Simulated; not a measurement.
# Simulated STM of In2SSe, 2 layers, AA', part 2 of 3

What would an STM show on In2SSe, 2 layers, AA' at several biases?

Plane-wave DFT, LDA, built-in PAW (the session's first sound run).

So far. Step 2 (Relaxing the slab): The lattice constant a goes from 4.017 to 3.885 Å.

## 3. Band densities for the images

This step: plane-wave DFT, LDA, built-in PAW; Tersoff-Hamann images.

In the Tersoff-Hamann model the current follows the density of the states between the Fermi level and the bias, at the tip's place. That density is a faint tail, so the mesh is dense, empty bands are added and converged tightly, and narrow windows give the spectrum.

The cell differs from the one that the last finished run ended in (c 57.361 → 30.287 Å).

File input.yaml:

```yaml
crystal:
  lattice:
    - [3.8854390764, 0.0, 0.0]
    - [-1.9427195382, 3.3648889451, 0.0]
    - [0.0, 0.0, 30.2871057694]
  atoms:
    - { symbol: Se, position: [0.3333333333, 0.6666666667, 0.2806474829] }
    - { symbol: In, position: [0.0, 0.0, 0.3240127124] }
    - { symbol: In, position: [0.0, 0.0, 0.4145557033] }
    - { symbol: S, position: [0.3333333333, 0.6666666667, 0.452097717] }
    - { symbol: Se, position: [0.0, 0.0, 0.5479743433] }
    - { symbol: In, position: [0.3333333333, 0.6666666667, 0.5913680886] }
    - { symbol: In, position: [0.3333333333, 0.6666666667, 0.6819135671] }
    - { symbol: S, position: [0.0, 0.0, 0.7193525171] }
kpoints:
  mp_grid: { grid: [18, 18, 1] }
hamiltonian:
  xc: lda
scf:
  occupations: { method: fermi_dirac, width: 0.05 }
  convergence: { dr2_threshold: 1.0e-09 }
  n_extra_bands: 15
efield:
  axis: 3
  dipole_correction: true
  ramp_position: 0.97
  ramp_width: 0.06
output:
  band_densities:
    - { e_range: [-0.8, 0] }
    - { e_range: [-2.0, 0] }
    - { e_range: [-3.0, 0] }
    - { e_range: [0, 0.8] }
    - { e_range: [0, 2.0] }
    - { e_range: [0, 3.0] }
    - { e_range: [-3.0, -2.8] }
    - { e_range: [-2.8, -2.6] }
    - { e_range: [-2.6, -2.4] }
    - { e_range: [-2.4, -2.2] }
    - { e_range: [-2.2, -2.0] }
    - { e_range: [-2.0, -1.8] }
    - { e_range: [-1.8, -1.6] }
    - { e_range: [-1.6, -1.4] }
    - { e_range: [-1.4, -1.2] }
    - { e_range: [-1.2, -1.0] }
    - { e_range: [-1.0, -0.8] }
    - { e_range: [-0.8, -0.6] }
    - { e_range: [-0.6, -0.4] }
    - { e_range: [-0.4, -0.2] }
    - { e_range: [-0.2, 0.0] }
    - { e_range: [0.0, 0.2] }
    - { e_range: [0.2, 0.4] }
    - { e_range: [0.4, 0.6] }
    - { e_range: [0.6, 0.8] }
    - { e_range: [0.8, 1.0] }
    - { e_range: [1.0, 1.2] }
    - { e_range: [1.2, 1.4] }
    - { e_range: [1.4, 1.6] }
    - { e_range: [1.6, 1.8] }
    - { e_range: [1.8, 2.0] }
    - { e_range: [2.0, 2.2] }
    - { e_range: [2.2, 2.4] }
    - { e_range: [2.4, 2.6] }
    - { e_range: [2.6, 2.8] }
    - { e_range: [2.8, 3.0] }
  band_residual_tolerance: 0.0001
  dos: { projected: true, e_range: [-5, 4] }
  write_potential: true
  write_density: true
  volumetric_format: npy
```

Started as:

```console
$ dft run input.yaml --threads 2 --pin off --max-ram 3072MiB --backend cpu --events-out ev --progress --plain --runs-dir out
```

Numbers of over 12 decimals in the logs are rounded to 6 here.

Log:

```text
[...]
Crystal: 8 atoms, lattice volume = 395.976 Å³
Basis set: ecut = 420 eV, 7829 PW (Γ)
Bands: 63, of which v1, the nominal top of the filled ones, is band 48 counted from 1 (47 counted from 0)
Symmetry: 6 space group operations
[...]
k-points: 37 of 324 (time reversal used)
[...]
SCF iter   1: F=—  HF=-34338.091384 eV  |F-HF|=—  |Δ(HF+E_count)|=         —  Δρ=5.92e-3  dr2=2.51e-1  ethr=1.77e-3  p=0.020 e·Å  D=9.01e-3 V/Å  ΔV_dip=-0.27 eV  dr2_dipole=2.09e-2  V_vac-E_F(+/−)=5.33/5.60 eV  ⟨swp⟩=7.3  Hψ=10816  notcnv=0  defer=116
efield: sawtooth ramp at fractional position 0.9700 (set: `efield.ramp_position`, or a place that a band, a saddle search or an elastic batch's reference lends), width 0.0600; the density the first Hamiltonian is built on has a dipole p = 0.020 e·Å; the dipole correction subtracts the counter field D = 9.01e-3 V/Å, which shifts the + side's vacuum level by -0.27 eV against the − side's; the planar-averaged density in the ramp window peaks in size at 1.6e-5 e/Å³
[...]
SCF iter   2: F=—  HF=-34338.059089 eV  |F-HF|=—  |Δ(HF+E_count)|=   3.23e-2  Δρ=2.87e-3  dr2=1.59e-1  ethr=2.61e-4  p=-0.054 e·Å  D=-2.48e-2 V/Å  ΔV_dip=0.75 eV  dr2_dipole=3.59e-2  V_vac-E_F(+/−)=5.51/4.76 eV  ⟨swp⟩=3.5  Hψ=4052  notcnv=0  defer=319
[...]
SCF iter  11: F=-34338.037333 eV  HF=-34338.037333 eV  |F-HF|=1.82e-10  |Δ(HF+E_count)|=  7.20e-10  Δρ=3.28e-7  dr2=3.49e-10  ethr=1.04e-12  p=-0.024 e·Å  D=-1.10e-2 V/Å  ΔV_dip=0.33 eV  dr2_dipole=2.72e-14  V_vac-E_F(+/−)=5.51/5.18 eV  ⟨swp⟩=17.7  Hψ=11720  notcnv=0
SCF 1 converged in 11 iterations: F = -34338.037333 eV  dr2 = 3.49e-10
[...]
SCF converged after 11 iterations
Free energy (F): -34338.037333 eV
[...]
Internal energy: -34338.037333 eV  (E = F + TS)
E sigma→0 (E₀):  -34338.037333 eV
Entropy (-TS):   -0.000000 eV (-0.000 meV/atom)
Fermi energy:    1.484867 eV
Dipole field:    D = -0.011042 V/Å  (p = -0.024163 e·Å, saw-weighted, corrected)
Work function:   Φ+ = 5.5097 eV   Φ− = 5.1753 eV
Levels:          The Fermi level and band energies are counted from a zero that moves with the ramp; work functions are not
[...]
--- Band table (eV; the first three rows and the last of 37) ---
  k-point 0: bands = [... 44 lower, 0.2700, 0.3875, 0.3875, 0.7383, 1.9871, 2.6780, 3.4562, 3.6855, ... 11 higher]
  k-point 1: bands = [... 44 lower, 0.2269, 0.2719, 0.3460, 0.7836, 2.1962, 2.8027, 3.6486, 3.8727, ... 11 higher]
  k-point 2: bands = [... 44 lower, 0.1073, 0.2307, 0.2414, 0.8153, 2.6214, 3.0790, 4.0589, 4.2683, ... 11 higher]
  k-point 36: bands = [... 44 lower, -1.0328, -1.0093, -0.4863, -0.4258, 2.8304, 3.1897, 3.8252, 3.9620, ... 11 higher]
--- Band densities, each state counted as filled ---
  window                                       electrons  max residual (eV)  cut levels
  e_range: [-0.8, 0]                            0.339506             3.6e-6           0
  e_range: [-2, 0]                              4.944444             3.7e-6           0
  e_range: [-3, 0]                             12.845679             3.7e-6           0
  e_range: [0, 0.8]                             0.043210             1.8e-5           0
  e_range: [0, 2]                               4.302469             3.1e-5           0
  e_range: [0, 3]                               7.888889             3.3e-5           0
  e_range: [-3, -2.8]                           1.530864             1.7e-6           0
  e_range: [-2.8, -2.6]                         1.370370             1.8e-6           0
  e_range: [-2.6, -2.4]                         1.932099             2.1e-6           0
  e_range: [-2.4, -2.2]                         1.722222             2.2e-6           0
  e_range: [-2.2, -2]                           1.345679             3.3e-6           0
  e_range: [-2, -1.8]                           0.888889             3.7e-6           0
  e_range: [-1.8, -1.6]                         1.018519             3.7e-6           0
  e_range: [-1.6, -1.4]                         0.783951             3.7e-6           0
  e_range: [-1.4, -1.2]                         1.049383             3.6e-6           0
  e_range: [-1.2, -1]                           0.679012             3.7e-6           0
  e_range: [-1, -0.8]                           0.185185             3.6e-6           0
  e_range: [-0.8, -0.6]                         0.339506             3.6e-6           0
  e_range: [-0.6, -0.4]                         0.000000                  -           0
  e_range: [-0.4, -0.2]                         0.000000                  -           0
  e_range: [-0.2, 0]                            0.000000                  -           0
  e_range: [0, 0.2]                             0.000000                  -           0
  e_range: [0.2, 0.4]                           0.000000                  -           0
  e_range: [0.4, 0.6]                           0.006173             1.6e-5           0
  e_range: [0.6, 0.8]                           0.037037             1.8e-5           0
  e_range: [0.8, 1]                             0.000000                  -           0
  e_range: [1, 1.2]                             0.320988             2.3e-5           0
  e_range: [1.2, 1.4]                           0.327160             2.0e-5           0
  e_range: [1.4, 1.6]                           0.981481             2.9e-5           0
  e_range: [1.6, 1.8]                           1.216049             2.7e-5           0
  e_range: [1.8, 2]                             1.413580             3.1e-5           0
  e_range: [2, 2.2]                             1.524691             3.0e-5           0
  e_range: [2.2, 2.4]                           0.864198             3.0e-5           0
  e_range: [2.4, 2.6]                           0.827160             3.3e-5           0
  e_range: [2.6, 2.8]                           0.222222             2.6e-5           0
  e_range: [2.8, 3]                             0.148148             2.5e-5           0
```

It took 2.5 min on 2 threads of Arm Neoverse N1, shared host; peak memory 1.2 GiB.

This step gave:

- dipole along the normal: -0.02416 e·Å
- decay constant at -0.8 V: 1.270 Å⁻¹
- decay constant at -2 V: 1.360 Å⁻¹
- decay constant at -3 V: 1.442 Å⁻¹
- decay constant at +0.8 V: 1.087 Å⁻¹
- decay constant at +2 V: 1.105 Å⁻¹
- decay constant at +3 V: 1.079 Å⁻¹
- step between the vacuum levels: 0.3344 eV

Tip height over the top atom over a1 and a2. Constant current at the density 1.054e-05 e/Å^3, sample bias +0.8 V.

Ten even steps from '_' (2.40 Å) to '@' (2.59 Å):
```
@@@@@@@@%%####**++++====------====++++**####%%@@@@@@@@
@@@@@@%%%%##****++======----======++****##%%%%@@@@@@@@
@@@@%%%%####**++++==============++++**####%%%%@@@@@@@@
%%%%%%####****++++============++++****####%%%%%%%%@@%%
%%######****++++++==========++++++****######%%%%%%%%%%
####******++++++============++++++******##############
******++++++++==============++++++++**********####****
++++++++++++================++++++++++++**************
++++==============================++++++++++++++++++++
======================================================
--==============================----------------------
------====================----------::::::::::::::----
------==================------::::::::::....::::::::::
----======++++++++======----::::::..............::::::
--======++++++++++======--::::......________......::::
--====++++++++++++====----::::..______________..::::--
==++++++******++++++==----::....____________....::----
++++************++++==--::::..______________..::::--==
++****######****++++==--::::..____________..::::--==++
**############****++==--::....__________....::--==++**
####%%%%%%####****++==--::....________....::--==++****
%%%%%%%%%%%%##****++==--::::....__....::::--==++****##
%%@@@@@@%%%%####**++==--::::........::::--==++**####%%
@@@@@@@@%%%%####**++==--::::::..::::::--==++**####%%%%
@@@@@@@@@@%%##****++==----::::::::----==++****##%%@@@@
@@@@@@@@%%%%##****++==----::::::----==++****##%%%%@@@@
@@@@@@@@%%%%##**++++==------------==++++**##%%%%@@@@@@
```
Columns: a1 from 0 to 0.963; rows upwards: a2 from 0 to 0.963.

Tip height over the top atom over a1 and a2. Constant current at the density 6.686e-04 e/Å^3, sample bias +3 V.

Ten even steps from '0' (2.37 Å) to '9' (2.62 Å):
```
999988765433222334567889999
999887654332222334567889999
998876544321112344567889999
988765543211112345567889999
887655432111112345567888888
776554321000012345567788888
765443210000012344567778877
654432100000012344566777776
543321000000012334556666665
433211000000112334555666555
332111000001112334445555444
322111000011122333444444433
222111111111222333333333333
222222222222222333333333332
333333333333333222222222233
333444444333333222222222333
444455544444333222222223334
555555555554433222222233445
666666666554433222222334455
777777776655433222223345566
788888777665433222233456677
888888877665433222334566778
999998887665433223345667888
999998887654433233445678889
999998877654333333456778899
999998876554332334556788999
999998776543322334567789999
```
Columns: a1 from 0 to 0.963; rows upwards: a2 from 0 to 0.963.

Tip height over the top atom over a1 and a2. Constant current at the density 2.601e-05 e/Å^3, sample bias +3 V.

Ten even steps from '0' (3.963 Å) to '9' (4.044 Å):
```
999887654432222234456788999
999876654322112234566789999
988776543221112234567788999
887765432111111234567788999
876654321100011234566788888
766543211000011234566777877
655432110000011234556677776
544321100000011234456666666
443211000000011234455566555
332210000000012233445555544
322110000000112233444444443
221110000001112233333333333
221111111111122223333333322
222211111122222222222222222
222222222222222222222222222
333333333333322222222222223
344444444433332222222222333
445555554444332222222223344
556666655544332222222233445
666776666554332222222334556
777777766554332222223345566
888888776654332222233456677
889888776654332222334566778
999998876554332223345567889
999998776544322223445677899
999998766543322233456678999
999988765433222233456788999
```
Columns: a1 from 0 to 0.963; rows upwards: a2 from 0 to 0.963.

Tip height over the top atom over a1 and a2. Constant current at the density 7.229e-05 e/Å^3, sample bias -0.8 V.

Ten even steps from '_' (2.17 Å) to '@' (2.77 Å):
```
@@@@@@@@%%%%##**++==--::::..::::--==++**##%%%%@@@@@@@@
@@@@@@%%%%##**++==----::....::----==++**##%%%%@@@@@@@@
@@@@%%%%##****++==--::......::--==++****##%%%%@@@@@@@@
@@%%%%####**++==--::........::--==++**####%%%%@@@@@@@@
%%%%##****++==--::....__....::--==++****##%%%%%%%%%%%%
####****++==--::....____....::--==++****####%%%%%%%%%%
****++++==--::....______....::--==++++****############
**++====--::....________....::--====++********##******
++==----::....__________....::----==++++++********++++
==----::....____________....::----======++++++++++====
--::::....______________....::::------============----
::::........................::::::------------------::
..............................::::::::::::::::::::::::
..::::::::::::::::::::::::............................
::::------------------::::::........................::
------============------::::....______________....::::
======++++++++++======----::....____________....::----
++++++********++++++==----::....__________....::----==
********##********++====--::....________....::--====++
**############****++++==--::....______....::--==++++**
##%%%%%%%%%%####****++==--::....____....::--==++****##
%%%%%%%%%%%%%%##****++==--::....__....::--==++****##%%
@@@@@@@@@@%%%%####**++==--::........::--==++**####%%%%
@@@@@@@@@@%%%%##****++==--::......::--==++****##%%%%@@
@@@@@@@@@@%%%%##**++==----::....::----==++**##%%%%@@@@
@@@@@@@@@@%%%%##**++==--::::..::::--==++**##%%%%@@@@@@
@@@@@@@@@@%%##****++==--::....::--==++****##%%@@@@@@@@
```
Columns: a1 from 0 to 0.963; rows upwards: a2 from 0 to 0.963.

Density over a1 and a2. Constant height 4 Å over the top atom, sample bias -0.8 V.

Ten even steps from '0' (1.49 × 1e-6 e/Å³) to '9' (2.23 × 1e-6 e/Å³):
```
999876543221111122345678999
998765433211001123345678999
887765432110001123456778899
876654321100001123456678888
765543211000001123455677777
654432110000001123445666766
543321100000001123345556655
433211000000001123344455544
322110000000001122333444433
221100000000001122233333332
111000000000001112222222222
110000000000001111112221111
110000000000011111111111111
111111111111111110000000111
111111111111111000000000011
122222222221111000000000111
223333333222110000000000112
333444433322110000000001122
444555444332110000000011233
555665554332210000000122334
666766654432210000001223445
777777655432210000012234556
888887665432110000112345667
899887765432111011123456778
999987654332111111233456789
999987654322111112234567899
999887654321111112345678899
```
Columns: a1 from 0 to 0.963; rows upwards: a2 from 0 to 0.963.

Table of local density of states 4 A over the top atom by energy, zero at the Fermi level of the run, which the smearing sets inside the gap; values in e/(Å³ eV):

```csv
energy (eV),mean over the cell,over S (atom 8),over In (atom 7)
-2.90,2.6e-6,5.2e-6,1.4e-6
-2.70,2.1e-6,3.8e-6,1.3e-6
-2.50,4.3e-6,7.5e-6,2.9e-6
-2.30,2.7e-6,4.7e-6,1.8e-6
-2.10,1.1e-6,2.2e-6,3.9e-7
-1.90,3.4e-7,7.7e-7,1.3e-7
-1.70,7.4e-7,1.4e-6,2.3e-7
-1.50,9.6e-7,2.0e-6,3.3e-7
-1.30,5.2e-6,7.9e-6,3.7e-6
-1.10,5.0e-6,8.6e-6,3.2e-6
-0.90,2.3e-6,3.6e-6,1.6e-6
-0.70,8.7e-6,1.1e-5,7.5e-6
-0.50,0,0,0
-0.30,0,0,0
-0.10,0,0,0
0.10,0,0,0
0.30,0,0,0
0.50,3.4e-7,3.6e-7,3.4e-7
0.70,1.9e-6,2.0e-6,1.9e-6
0.90,0,0,0
1.10,5.1e-6,6.5e-6,4.3e-6
1.30,4.1e-6,4.6e-6,3.9e-6
1.50,1.5e-5,1.8e-5,1.3e-5
1.70,1.9e-5,2.3e-5,1.6e-5
1.90,2.8e-5,3.1e-5,2.4e-5
2.10,2.2e-5,2.4e-5,2.0e-5
2.30,1.2e-5,1.1e-5,1.2e-5
2.50,1.1e-5,9.8e-6,1.2e-5
2.70,1.0e-5,9.6e-6,1.0e-5
2.90,3.0e-6,2.8e-6,3.0e-6
```

States from 0 to 3 eV. Table of planar mean of the window's density by height over the top atom:

```
height over the top atom (Å)  planar mean of the window's density (e/Å³)
                        1.50                                     0.00550
                        1.75                                     0.00328
                        2.00                                     0.00194
                        2.25                                     0.00114
                        2.50                                      6.7e-4
                        2.75                                      3.9e-4
                        3.00                                      2.3e-4
                        3.25                                      1.3e-4
                        3.50                                      7.7e-5
                        3.75                                      4.5e-5
                        4.00                                      2.6e-5
                        4.25                                      1.5e-5
                        4.50                                      8.9e-6
                        4.75                                      5.2e-6
                        5.00                                      3.1e-6
                        5.25                                      1.8e-6
                        5.50                                      1.1e-6
                        5.75                                      6.3e-7
                        6.00                                      3.7e-7
                        6.25                                      2.2e-7
                        6.50                                      1.3e-7
                        6.75                                      8.0e-8
```

Projected DOS per atom over height of the atomic layer and energy from the Fermi level. Layers: Se In In S Se In In S from below.

Ten even steps from '0' (0.00 states/eV) to '9' (2.25 states/eV), each cell a mean:
```
14411441
13300220
01000110
01101321
24422442
34422342
11210100
00000000
00000000
00000000
00000000
00001001
20023102
41114111
52125213
71179207
61163129
52173126
31143224
21253112
10121001
00000000
```
Columns: height of the atomic layer (Å) from 8.5 to 21.8 (not evenly spaced); rows upwards: energy from the Fermi level (eV) from -4.97 to 3.92.

Band density in the ca plane at fractional y = 0.667, with atoms of Se and S and In within 0.2 Å of it.

Values in units of 1e-2 Å⁻³, 6 rows by 16 columns, each cell a mean:
```
0.0 0.0 0.0 0.0 0.0 0.2 0.1 0.0 0.0 0.0 0.1 0.1 0.2 0.0 0.1 0.0
0.0 0.0 0.0 0.0 0.0 0.1 0.1 0.0 0.0 0.0 0.1 0.1 0.1 0.1 0.1 0.0
0.0 0.0 0.2 0.2 0.2 0.0 0.0 0.2 0.2 0.4 0.0 0.0 0.1 0.2 0.4 0.1
0.0 0.1 0.6 0.1 0.7 0.0 0.0 0.6 1.0 2.0 0.1 0.0 0.2 0.4 0.6 0.3
0.0 0.0 0.5 0.3 0.5 0.0 0.0 0.5 0.8 1.5 0.1 0.0 0.1 0.3 0.6 0.2
0.0 0.0 0.1 0.1 0.1 0.1 0.1 0.1 0.1 0.2 0.0 0.0 0.1 0.1 0.3 0.1
```
Columns run along c (16.0 Å, from fractional 0.17 to 0.70 of the cell), rows up along a (3.9 Å). Atoms in or near the plane, at fractional coordinates: Se at (0.28, 0.33), S at (0.45, 0.33), In at (0.59, 0.33), In at (0.68, 0.33).

Band density in the ca plane at fractional y = 0.667, with atoms of Se and S and In within 0.2 Å of it.

Ten even steps from '0' (-0.17 Å⁻³) to '9' (0.20 Å⁻³), each cell a mean:
```
44444444444444444444554445555554444444445566
44444444444444444444444445555554444444445566
44444444444444444444555445555554444444445566
44444444444444444455665544455444455554444555
44444444444444444567777554444444555565544455
44444444444444445678567654444445676686544445
44444444444444445686037654444445785697544445
44444444444444445678677654444445676686544445
44444444444444444567776554444444555555444455
44444444444444444455555544555544444444445555
```
Columns run along c (16.0 Å, from fractional 0.04 to 0.57 of the cell), rows up along a (3.9 Å). Atoms in or near the plane, at fractional coordinates: Se at (0.28, 0.33), S at (0.45, 0.33).

[end of part 2 of 3]

[Logs are printed without paths, hosts, clocks, repeated set-up lines and the standing remarks that a program may print on its own settings, such as how far it seeks lower states.]

[Hosts, paths, dates, database ids (printed as entryN), source tags and the programs' standing remarks are cut or masked in the printed files.]
